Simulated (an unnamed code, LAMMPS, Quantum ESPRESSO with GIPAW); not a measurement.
# 11B and 7Li NMR of a model of borate glass, part 2 of 3

LAMMPS, the unnamed code and Quantum ESPRESSO with GIPAW; PBE.

So far: Making the glass; DFT relaxation.

**3. Field gradients**

Quadrupolar couplings follow from the ground-state density, with its shape near the nuclei restored by PAW, so they come from a single point.

This step: DFT, PBE, plane waves, default PAW files, scalar-relativistic, field gradients, on the relaxed atoms.

File input.yaml:

```yaml
crystal:
  lattice:
    - [6.50216893, 0.0, 0.0]
    - [0.0, 6.50216893, 0.0]
    - [0.0, 0.0, 6.50216893]
  atoms:
    - { symbol: B, position: [0.48523175, 0.25752047, 0.23750522] }
    - { symbol: B, position: [0.6241668, 0.65987654, 0.23034334] }
[... 21 atom lines left out ...]
    - { symbol: O, position: [0.42645173, 0.12073677, 0.08620369] }
    - { symbol: O, position: [0.0851985, 0.94746671, 0.70505294] }
    - { symbol: O, position: [0.56772506, 0.78404351, 0.05334962] }
    - { symbol: O, position: [0.85366036, 0.6695019, 0.26554336] }
    - { symbol: O, position: [0.33161793, 0.58837426, 0.71720011] }
    - { symbol: O, position: [0.7964001, 0.0845287, 0.00496259] }
  symmetry: { detect: false }
kpoints:
  mp_grid: { grid: [2, 2, 2] }
scf:
  occupations: { method: fixed }
hamiltonian:
  xc: pbe
  pseudopotentials: { kind: paw, frozen_core: stored }
output:
  forces: true
  stress: true
  efg: { quadrupole_moments_barn: { B: 0.04059, Li: -0.0401, O: -0.02558 } }
```

Started as:

```console
$ dft run input.yaml --threads 2 --pin off --max-ram 5120MiB --backend cpu --events-out ev --progress --plain --runs-dir out
```

The log of the run:

```text
[... set-up, SCF cycles and energies left out ...]
--- PAW observables at the nuclei: V_zz in 10²¹ V/m², potentials from the cell's mean, atoms counted from 1 ---
  atom   1  B  V_zz =    +2.755570   η = 0.3193   by run symmetry: not_imposed   C_q = +2.7045 MHz
            electrostatic potential = -318.901655 V   contact ρ = none
  atom   2  B  V_zz =    -0.626122   η = 0.9793   by run symmetry: not_imposed   C_q = -0.6145 MHz
            electrostatic potential = -318.382247 V   contact ρ = none
  atom   3  B  V_zz =    +2.411948   η = 0.7055   by run symmetry: not_imposed   C_q = +2.3672 MHz
            electrostatic potential = -319.754635 V   contact ρ = none
  atom   4  B  V_zz =    +1.391371   η = 0.9628   by run symmetry: not_imposed   C_q = +1.3656 MHz
            electrostatic potential = -319.193321 V   contact ρ = none
  atom   5  B  V_zz =    +2.230875   η = 0.3339   by run symmetry: not_imposed   C_q = +2.1895 MHz
            electrostatic potential = -318.829567 V   contact ρ = none
  atom   6  B  V_zz =    +2.165780   η = 0.1391   by run symmetry: not_imposed   C_q = +2.1256 MHz
            electrostatic potential = -318.164590 V   contact ρ = none
  atom   7  B  V_zz =    +2.396711   η = 0.6979   by run symmetry: not_imposed   C_q = +2.3523 MHz
            electrostatic potential = -319.396846 V   contact ρ = none
  atom   8  B  V_zz =    +2.329525   η = 0.7457   by run symmetry: not_imposed   C_q = +2.2863 MHz
            electrostatic potential = -318.853387 V   contact ρ = none
  atom   9  Li V_zz =    -0.177125   η = 0.8248   by run symmetry: not_imposed   C_q = +0.1717 MHz
            electrostatic potential = -166.705749 V   contact ρ = none
  atom  10  Li V_zz =    -0.304014   η = 0.5834   by run symmetry: not_imposed   C_q = +0.2948 MHz
            electrostatic potential = -166.623757 V   contact ρ = none
  atom  11  Li V_zz =    -0.245626   η = 0.3832   by run symmetry: not_imposed   C_q = +0.2382 MHz
            electrostatic potential = -166.645340 V   contact ρ = none
  atom  12  Li V_zz =    -0.391878   η = 0.6654   by run symmetry: not_imposed   C_q = +0.3800 MHz
            electrostatic potential = -166.984527 V   contact ρ = none
  atom  13  Li V_zz =    +0.426913   η = 0.7674   by run symmetry: not_imposed   C_q = -0.4139 MHz
            electrostatic potential = -167.058789 V   contact ρ = none
  atom  14  Li V_zz =    -0.363776   η = 0.8038   by run symmetry: not_imposed   C_q = +0.3527 MHz
            electrostatic potential = -167.268323 V   contact ρ = none
  atom  15  O  V_zz =   +10.631643   η = 0.5081   by run symmetry: not_imposed   C_q = -6.5759 MHz
            electrostatic potential = -618.360644 V   contact ρ = none
  atom  16  O  V_zz =   +12.220762   η = 0.3566   by run symmetry: not_imposed   C_q = -7.5588 MHz
            electrostatic potential = -617.489076 V   contact ρ = none
  atom  17  O  V_zz =    +9.662682   η = 0.1929   by run symmetry: not_imposed   C_q = -5.9766 MHz
            electrostatic potential = -617.487407 V   contact ρ = none
  atom  18  O  V_zz =    -6.981641   η = 0.1575   by run symmetry: not_imposed   C_q = +4.3183 MHz
            electrostatic potential = -619.713136 V   contact ρ = none
  atom  19  O  V_zz =   +10.494895   η = 0.2766   by run symmetry: not_imposed   C_q = -6.4913 MHz
            electrostatic potential = -617.657183 V   contact ρ = none
  atom  20  O  V_zz =    +8.881130   η = 0.7692   by run symmetry: not_imposed   C_q = -5.4932 MHz
            electrostatic potential = -618.411690 V   contact ρ = none
  atom  21  O  V_zz =    +9.591029   η = 0.6026   by run symmetry: not_imposed   C_q = -5.9323 MHz
            electrostatic potential = -617.548493 V   contact ρ = none
  atom  22  O  V_zz =   +10.096274   η = 0.6705   by run symmetry: not_imposed   C_q = -6.2448 MHz
            electrostatic potential = -618.468661 V   contact ρ = none
  atom  23  O  V_zz =    -6.584532   η = 0.6779   by run symmetry: not_imposed   C_q = +4.0727 MHz
            electrostatic potential = -619.395434 V   contact ρ = none
  atom  24  O  V_zz =   -10.611471   η = 0.7719   by run symmetry: not_imposed   C_q = +6.5634 MHz
            electrostatic potential = -618.838551 V   contact ρ = none
  atom  25  O  V_zz =    -6.278206   η = 0.4601   by run symmetry: not_imposed   C_q = +3.8832 MHz
            electrostatic potential = -619.341841 V   contact ρ = none
  atom  26  O  V_zz =   +11.724094   η = 0.3001   by run symmetry: not_imposed   C_q = -7.2516 MHz
            electrostatic potential = -619.105859 V   contact ρ = none
  atom  27  O  V_zz =   +10.875830   η = 0.7933   by run symmetry: not_imposed   C_q = -6.7269 MHz
            electrostatic potential = -618.645356 V   contact ρ = none
  atom  28  O  V_zz =   +11.738841   η = 0.3326   by run symmetry: not_imposed   C_q = -7.2607 MHz
            electrostatic potential = -617.661161 V   contact ρ = none
  atom  29  O  V_zz =    +5.893269   η = 0.2768   by run symmetry: not_imposed   C_q = -3.6451 MHz
            electrostatic potential = -619.884854 V   contact ρ = none
```

Run time: 8 s. Hardware: 2 threads of Intel Xeon at 2.30GHz, shared host; peak memory 0.67 GiB; 11 s of CPU time.

The largest coupling is 7.6 MHz, on O16 (bridging B-O-B).

**4. The SCF step for GIPAW**

gipaw.x reads the ground state of pw.x, so the SCF is repeated there with files that carry the core reconstruction and a tight threshold. One k-point at (¼, ¼, ¼) stands for the zone, which converges faster than Γ at the same cost.

A patched development version of Quantum ESPRESSO. The PAW files were made with ld1.x from the pslibrary 1.0.0 recipes, with GIPAW reconstruction switched on.

File scf.in:

```
&control
  calculation = 'scf'
  prefix = 'x'
  outdir = './tmp/'
  pseudo_dir = './'
/
&system
  ibrav = 0
  nat = 29
  ntyp = 3
  ecutwfc = 50
  ecutrho = 330
  nbnd = 66
  nosym = .true.
/
&electrons
  conv_thr = 1.0d-09
  mixing_beta = 0.7
  electron_maxstep = 100
/
ATOMIC_SPECIES
  B 10.810 B.pbe-n-kjpaw_psl.1.0.0-gipaw.UPF
  Li 6.940 Li.pbe-sl-kjpaw_psl.1.0.0-gipaw.UPF
  O 15.999 O.pbe-n-kjpaw_psl.1.0.0-gipaw.UPF
CELL_PARAMETERS angstrom
  6.50216893 0.00000000 0.00000000
  0.00000000 6.50216893 0.00000000
  0.00000000 0.00000000 6.50216893
ATOMIC_POSITIONS crystal
  B 0.48523175 0.25752047 0.23750522
  B 0.62416680 0.65987654 0.23034334
  B 0.00583702 0.54385016 0.17574043
  B 0.60079973 -0.00108583 0.99464922
  B 0.61369925 0.11530944 0.59019519
  B 0.17507898 0.49303994 0.81889352
  B 0.52251240 0.60676438 0.60889206
  B -0.00466867 0.12975349 0.69480875
  Li 0.84991404 0.78964431 0.84217307
  Li 0.31430203 0.91935971 0.52532435
  Li 0.28409292 0.86191233 0.91623561
  Li 0.94578651 0.12957518 0.23778184
  Li 0.70171788 0.36294555 0.92123936
  Li 0.89881734 0.46276539 0.50041032
  O 0.57434084 0.43788802 0.17750541
  O 0.08252966 0.31852474 0.75142337
  O 0.08214342 0.60963092 0.97757680
  O 0.07663888 0.37882353 0.27040458
  O 0.47348542 0.18357123 0.44260600
  O 0.53545798 0.00296041 0.74874053
  O 0.82038696 0.15982975 0.55921959
  O 0.50342217 0.70890589 0.41975931
  O 0.69882501 0.54713463 0.69490080
  O 0.42645173 0.12073677 0.08620369
  O 0.08519850 0.94746671 0.70505294
  O 0.56772506 0.78404351 0.05334962
  O 0.85366036 0.66950190 0.26554336
  O 0.33161793 0.58837426 0.71720011
  O 0.79640010 0.08452870 0.00496259
K_POINTS crystal
  1
  0.25 0.25 0.25 1
```

Started as:

```console
$ mpirun -np 4 pw.x -in scf.in > scf.out
```

The log of the run:

```text
WARNING: with nosym the typed k points are used as they stand, and they do not fill a uniform mesh. If they are an irreducible set, use K_POINTS automatic, or type the whole mesh

     bravais-lattice index     =            0
     lattice parameter (alat)  =      12.2873  a.u.
     unit-cell volume          =    1855.1172 (a.u.)^3
     number of atoms/cell      =           29
     number of atomic types    =            3
     number of electrons       =       132.00
     number of Kohn-Sham states=           66
     kinetic-energy cutoff     =      50.0000  Ry
     charge density cutoff     =     330.0000  Ry
     scf convergence threshold =      1.0E-09
     mixing beta               =       0.7000
     number of iterations used =            8  plain     mixing
     Exchange-correlation= SLA-PW-PBX-PBC
                           (   1   4   3   4   0   0   0)
[...]
B                 3.00    10.81000     B ( 1.00)
     Li                3.00     6.94000     Li( 1.00)
     O                 6.00    15.99900     O ( 1.00)

     No symmetry found
[...]
number of k points=     1
[...]
Dense  grid:   188183 G-vectors     FFT dimensions: (  72,  72,  72)

     Smooth grid:    88423 G-vectors     FFT dimensions: (  60,  60,  60)

     Check: negative core charge=   -0.000005

     Initial potential from superposition of free atoms

     starting charge     131.9701, renormalised to     132.0000
     Starting wfcs are  122 randomized atomic wfcs

     Self-consistent Calculation

     iteration #  1     ecut=    50.00 Ry     beta= 0.70
     Davidson diagonalization with overlap
     ethr =  1.00E-02,  avg # of iterations =  2.0

     negative rho (up, down):  3.555E-06 0.000E+00

     total energy              =    -806.50225681 Ry
     estimated scf accuracy    <       5.32028988 Ry

     iteration #  2     ecut=    50.00 Ry     beta= 0.70
     Davidson diagonalization with overlap
     ethr =  4.03E-03,  avg # of iterations =  5.0

     negative rho (up, down):  1.115E-04 0.000E+00

     total energy              =    -808.89181355 Ry
     estimated scf accuracy    <       2.02775677 Ry

     iteration #  3     ecut=    50.00 Ry     beta= 0.70
     Davidson diagonalization with overlap
     ethr =  1.54E-03,  avg # of iterations =  4.0

     negative rho (up, down):  7.900E-05 0.000E+00

     total energy              =    -809.22962830 Ry
     estimated scf accuracy    <       0.39287010 Ry

     iteration #  4     ecut=    50.00 Ry     beta= 0.70
     Davidson diagonalization with overlap
     ethr =  2.98E-04,  avg # of iterations =  5.0

     negative rho (up, down):  3.987E-05 0.000E+00

     total energy              =    -809.46183286 Ry
     estimated scf accuracy    <       0.04632330 Ry

     iteration #  5     ecut=    50.00 Ry     beta= 0.70
     Davidson diagonalization with overlap
     ethr =  3.51E-05,  avg # of iterations =  7.0

     negative rho (up, down):  6.124E-05 0.000E+00

     total energy              =    -809.49873677 Ry
     estimated scf accuracy    <       0.03154933 Ry

     iteration #  6     ecut=    50.00 Ry     beta= 0.70
     Davidson diagonalization with overlap
     ethr =  2.39E-05,  avg # of iterations =  5.0

     negative rho (up, down):  1.020E-04 0.000E+00

     total energy              =    -809.50636989 Ry
     estimated scf accuracy    <       0.00442937 Ry

[...]
total energy              =    -809.51433231 Ry
[...]
iteration # 20     ecut=    50.00 Ry     beta= 0.70
     Davidson diagonalization with overlap
     ethr =  5.07E-11,  avg # of iterations = 10.0

     negative rho (up, down):  1.464E-04 0.000E+00

     total energy              =    -809.51433254 Ry
     estimated scf accuracy    <       0.00000010 Ry

     iteration # 21     ecut=    50.00 Ry     beta= 0.70
     Davidson diagonalization with overlap
     ethr =  5.07E-11,  avg # of iterations =  2.0

     negative rho (up, down):  1.463E-04 0.000E+00

     total energy              =    -809.51433252 Ry
     estimated scf accuracy    <       0.00000005 Ry

     iteration # 22     ecut=    50.00 Ry     beta= 0.70
     Davidson diagonalization with overlap
     ethr =  4.11E-11,  avg # of iterations =  6.0

     negative rho (up, down):  1.463E-04 0.000E+00

     End of self-consistent calculation
     [one-electron energies left out]

!    total energy              =    -809.51433254 Ry
     total all-electron energy =     -2748.132451 Ry
     estimated scf accuracy    <          4.7E-10 Ry

     The total energy is the sum of the following terms:
     one-electron contribution =    -315.48621185 Ry
     hartree contribution      =     219.18255619 Ry
     xc contribution           =    -159.11376051 Ry
     ewald contribution        =    -369.29140784 Ry
     one-center paw contrib.   =    -184.80550853 Ry

     convergence has been achieved in  22 iterations
[...]
JOB DONE.
```

**5. GIPAW: job nmr**

A weak, long-wave magnetic field induces currents, and the field that they make at each nucleus is its shielding.

File nmr.in:

```
&inputgipaw
  job = 'nmr'
  prefix = 'x'
  tmp_dir = './tmp/'
  restart_mode = 'from_scratch'
  verbosity = 'low'
  q_gipaw = 0.01
  spline_ps = .true.
  conv_threshold = 1.0d-12
  use_nmr_macroscopic_shape = .false.
  pawproj(1) = .true.
  pawproj(2) = .true.
  pawproj(3) = .true.
/
```

Started as:

```console
$ mpirun -np 4 gipaw.x -in nmr.in > nmr.out
```

The log of the run:

```text
[banner, memory and clock lines left out]
[a note of our patched build left out]

     Parallelizing q-star over 1 images

     IMPORTANT: XC functional enforced from input :
     Exchange-correlation= PBE
                           (   1   4   3   4   0   0   0)
     Any further DFT definition will be discarded
     Please, verify this is what you really want

     Check: negative core charge=   -0.000005

     negative rho (up, down):  1.463E-04 0.000E+00
[...]
alpha_pv=     86.9316 eV

     spline_ps is .false., expect some extrapolation errors

     q-space interpolation up to    60.00 Rydberg

     GIPAW job: nmr
     NMR macroscopic correction: no
[...]
Computing the magnetic susceptibility     isolve=0    ethr=  0.1000E-11
     Starting from scratch
     k-point #    1 of     1      pool #  1

     End of magnetic susceptibility calculation

     f-sum rule (1st term):
          -117.7143          0.0760          0.2323
             0.0876       -117.6596          0.1444
             0.2366          0.1392       -117.7502

     f-sum rule (2nd term):
            -2.2884          0.0075         -0.0217
             0.0067         -2.2800         -0.0128
            -0.0216         -0.0122         -2.2702

     f-sum rule (should be  -119.7967):
          -120.0027          0.0835          0.2105
             0.0943       -119.9396          0.1316
             0.2150          0.1270       -120.0204

[... susceptibilities left out ...]
     Contributions to the NMR chemical shifts: -------------------------------

     Macroscopic shape contribution in ppm:                    0.00
             0.0000          0.0000          0.0000
             0.0000          0.0000          0.0000
             0.0000          0.0000          0.0000

     Core contribution in ppm:

     Atom  1  B   pos: (  0.485232  0.257520  0.237505)  core sigma:         165.26
     Atom  2  B   pos: (  0.624167  0.659877  0.230343)  core sigma:         165.26
     Atom  3  B   pos: (  0.005837  0.543850  0.175740)  core sigma:         165.26
     Atom  4  B   pos: (  0.600800 -0.001086  0.994649)  core sigma:         165.26
     Atom  5  B   pos: (  0.613699  0.115309  0.590195)  core sigma:         165.26
     Atom  6  B   pos: (  0.175079  0.493040  0.818894)  core sigma:         165.26
     Atom  7  B   pos: (  0.522512  0.606764  0.608892)  core sigma:         165.26
     Atom  8  B   pos: ( -0.004669  0.129753  0.694809)  core sigma:         165.26
     Atom  9  Li  pos: (  0.849914  0.789644  0.842173)  core sigma:           0.00
     Atom 10  Li  pos: (  0.314302  0.919360  0.525324)  core sigma:           0.00
     Atom 11  Li  pos: (  0.284093  0.861912  0.916236)  core sigma:           0.00
     Atom 12  Li  pos: (  0.945787  0.129575  0.237782)  core sigma:           0.00
     Atom 13  Li  pos: (  0.701718  0.362946  0.921239)  core sigma:           0.00
     Atom 14  Li  pos: (  0.898817  0.462765  0.500410)  core sigma:           0.00
     Atom 15  O   pos: (  0.574341  0.437888  0.177505)  core sigma:         271.07
     Atom 16  O   pos: (  0.082530  0.318525  0.751423)  core sigma:         271.07
     Atom 17  O   pos: (  0.082143  0.609631  0.977577)  core sigma:         271.07
     Atom 18  O   pos: (  0.076639  0.378824  0.270405)  core sigma:         271.07
     Atom 19  O   pos: (  0.473485  0.183571  0.442606)  core sigma:         271.07
[...]
Atom 29  O   pos: (  0.796400  0.084529  0.004963)  core sigma:         271.07

     Bare contribution in ppm:

     Atom  1  B   pos: (  0.485232  0.257520  0.237505)  bare sigma:         -55.11
[...]
Atom  2  B   pos: (  0.624167  0.659877  0.230343)  bare sigma:         -45.51
[...]
Atom  3  B   pos: (  0.005837  0.543850  0.175740)  bare sigma:         -56.44
[...]
Atom  4  B   pos: (  0.600800 -0.001086  0.994649)  bare sigma:         -49.06
[...]
Atom  5  B   pos: (  0.613699  0.115309  0.590195)  Total sigma:          73.96
[...]
B       5    anisotropy:    -18.93    eta:    0.9773
[...]
Atom  6  B   pos: (  0.175079  0.493040  0.818894)  Total sigma:          77.95
[...]
B       6    anisotropy:     13.20    eta:    0.2903
[...]
Atom  7  B   pos: (  0.522512  0.606764  0.608892)  Total sigma:          71.68
[...]
B       7    anisotropy:     47.96    eta:    0.9051
[...]
Atom  8  B   pos: ( -0.004669  0.129753  0.694809)  Total sigma:          75.84
[...]
B       8    anisotropy:     59.44    eta:    0.6350
[...]
Atom  9  Li  pos: (  0.849914  0.789644  0.842173)  Total sigma:          81.88
[...]
Li      9    anisotropy:     -4.35    eta:    0.6983
[...]
Atom 10  Li  pos: (  0.314302  0.919360  0.525324)  Total sigma:          81.26
[...]
Li     10    anisotropy:     10.68    eta:    0.4969
[...]
Atom 11  Li  pos: (  0.284093  0.861912  0.916236)  Total sigma:          81.89
[...]
Li     11    anisotropy:      7.94    eta:    0.9112
[...]
Atom 12  Li  pos: (  0.945787  0.129575  0.237782)  Total sigma:          80.72
[...]
Li     12    anisotropy:     14.33    eta:    0.4876
[...]
Atom 13  Li  pos: (  0.701718  0.362946  0.921239)  Total sigma:          80.28
[...]
Li     13    anisotropy:    -11.32    eta:    0.8574
[...]
Atom 14  Li  pos: (  0.898817  0.462765  0.500410)  Total sigma:          79.97
[...]
Li     14    anisotropy:      9.81    eta:    0.8559
[...]
Atom 15  O   pos: (  0.574341  0.437888  0.177505)  Total sigma:         135.37
[...]
O      15    anisotropy:   -124.35    eta:    0.7875
[...]
Atom 16  O   pos: (  0.082530  0.318525  0.751423)  Total sigma:         146.16
[...]
O      16    anisotropy:    -51.59    eta:    0.4543
[...]
Atom 17  O   pos: (  0.082143  0.609631  0.977577)  Total sigma:         156.89
[...]
O      17    anisotropy:     68.19    eta:    0.7552
[...]
Atom 18  O   pos: (  0.076639  0.378824  0.270405)  Total sigma:         110.09
[...]
O      18    anisotropy:    174.12    eta:    0.9835
[...]
Atom 19  O   pos: (  0.473485  0.183571  0.442606)  Total sigma:         142.64
[...]
O      19    anisotropy:   -105.16    eta:    0.4772
[...]
Atom 20  O   pos: (  0.535458  0.002960  0.748741)  Total sigma:         133.43
[...]
O      20    anisotropy:   -136.47    eta:    0.9929
[...]
Atom 21  O   pos: (  0.820387  0.159830  0.559220)  Total sigma:         151.85
[...]
O      21    anisotropy:    -71.53    eta:    0.9802
[...]
Atom 22  O   pos: (  0.503422  0.708906  0.419759)  Total sigma:         165.98
[...]
O      22    anisotropy:   -100.51    eta:    0.3605
[...]
Atom 23  O   pos: (  0.698825  0.547135  0.694901)  Total sigma:         150.90
[...]
O      23    anisotropy:    157.22    eta:    0.9513
[...]
Atom 24  O   pos: (  0.426452  0.120737  0.086204)  Total sigma:         148.23
[...]
O      24    anisotropy:    112.29    eta:    0.7886
[...]
Atom 25  O   pos: (  0.085199  0.947467  0.705053)  Total sigma:         150.13
[...]
O      25    anisotropy:   -168.79    eta:    0.5876
[...]
Atom 26  O   pos: (  0.567725  0.784044  0.053350)  Total sigma:         171.93
[...]
O      26    anisotropy:    -55.37    eta:    0.3703
[...]
Atom 27  O   pos: (  0.853660  0.669502  0.265543)  Total sigma:         164.34
[...]
O      27    anisotropy:   -108.87    eta:    0.7024
[...]
Atom 28  O   pos: (  0.331618  0.588374  0.717200)  Total sigma:         147.83
[...]
O      28    anisotropy:    -94.17    eta:    0.3995
[...]
Atom 29  O   pos: (  0.796400  0.084529  0.004963)  Total sigma:         174.99
[...]
O      29    anisotropy:    107.29    eta:    0.8898
[...]
```

This build of gipaw.x prints that it isn't audited and that its numbers are no references by themselves.

The f-sum rule, a check on cutoff and mesh, is missed by at most 0.22 electrons on its diagonal, or 0.008 an atom. Its off-diagonal terms don't vanish on a single k-point.

(Part 2 of 3 ends here.)

[Banner, clock, file and message-heading lines were taken out of the pw.x and gipaw.x logs.]

[Logs are printed without paths, hosts, clocks, repeated set-up lines and the standing remarks that a program may print on its own settings, such as how far it seeks lower states.]

[Hosts, paths, dates, database ids (printed as entryN), source tags and the programs' standing remarks are cut or masked in the printed files.]

[Where a shifted k mesh is named, it is that of the shielding runs; field gradients and relaxations by the unnamed code can have run on the unshifted mesh.]

[This study's Quantum ESPRESSO runs used a patched development version (8.0dev).]
